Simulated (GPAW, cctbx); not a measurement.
## By hand: from a DFT structure factor to an extinction distance in NaH

NaH, Fm-3m (no. 225), a = 4.8083 Å, b = 4.8083 Å, c = 4.8083 Å, α = 90.00°, β = 90.00°, γ = 90.00°.

```
atom  mult.    x  y  z
 Na1      4    0  0  0
  H1      4  1/2  0  0
```

The structure was built from the rock-salt structure type, with a starting volume within about 10 % of a database entry's, and then relaxed; it need not be the stable form.

A DFT run (GPAW, PBE, 550 eV, 8×8×8 k-points, Fermi–Dirac width 0.1 eV) gives the static X-ray structure factor of 111 as 31.301 e for the conventional cell; superposed free atoms give 32.370 e. **Problem.** Find the Fourier component V of the crystal potential and the two-beam extinction distance at 300 kV in both cases.

### 1. Geometry

The cell volume is Ω = 111.17 Å³ and d(111) = 2.7761 Å, so g = 1/d = 0.3602 Å⁻¹.

### 2. The nuclei

Electrons feel nuclei as well as electrons, so the nuclear charges are summed with the same phases.

Phase sums Σ exp(2πi h·x), turned so that the total is real and positive: Na +4.000, H -4.000. Then F_Z = 11 × (+4.000) + 1 × (-4.000) = 40.00 e. The electron term has the same sign for this reflection.

### 3. Mott–Bethe

Poisson's equation, term by term, gives V = (e/4πε₀)(F_Z − F)/(πΩg²), with e/4πε₀ = 14.3996 V Å.

The prefactor is 14.3996 × 2.7761²/(π × 111.17) = 0.31776 V per electron. Free atoms: (40.00 − 32.370) × 0.31776 = 2.424 V. Crystal: (40.00 − 31.301) × 0.31776 = 2.764 V. F changes by -3.30 % and V by +14.0 %: the same 1.07 e is measured against F_Z − F = 7.6 e in place of F = 32.4 e.

### 4. Extinction distance

In the two-beam case ξ = 1/(λU) with U = 2γm₀eV/h², that is ξ = 150.41 V Å²/(γλV).

At 300 kV, λ = 0.01969 Å and γ = 1.5871. Free atoms: ξ = 1986 Å. Crystal: ξ = 1742 Å. The thickness fringes go as sin²(πt/ξ), so the two patterns slip by a quarter of a period when t|1/ξ₁ − 1/ξ₀| = 1/4, at t ≈ 354 nm. Thermal motion, absorption and many-beam coupling, left out here, change a real pattern.

### 5. Answer

V(111) is 2.76 V against 2.42 V, and ξ is 1742 against 1986 Å. Limits: static atoms, two beams.

Wall times of the underlying runs (NaH), all on 1 thread of Intel Xeon at 2.80GHz (Skylake/Cascade Lake), shared host:

| program | run | level | atoms | k-mesh | cutoff | wall time |
| --- | --- | --- | --- | --- | --- | --- |
| GPAW | relaxation | PBE | 2 | 7×7×7 | 670 eV | 30 s |
| GPAW | SCF and density | PBE | 2 | 8×8×8 | 550 eV | 13 s |
| cctbx | structure factors | – | – | – | – | 0.59 s |

Each time is that of one step. Some steps read the files of earlier runs, which need not all be listed here.

[Outputs are excerpts: Python notices, other lines and further rows are left out; steps that failed or that the build refused (PBEsol, TPSS) are not shown.]

[Logs are printed without paths, hosts, clocks, repeated set-up lines and the standing remarks that a program may print on its own settings, such as how far it seeks lower states.]
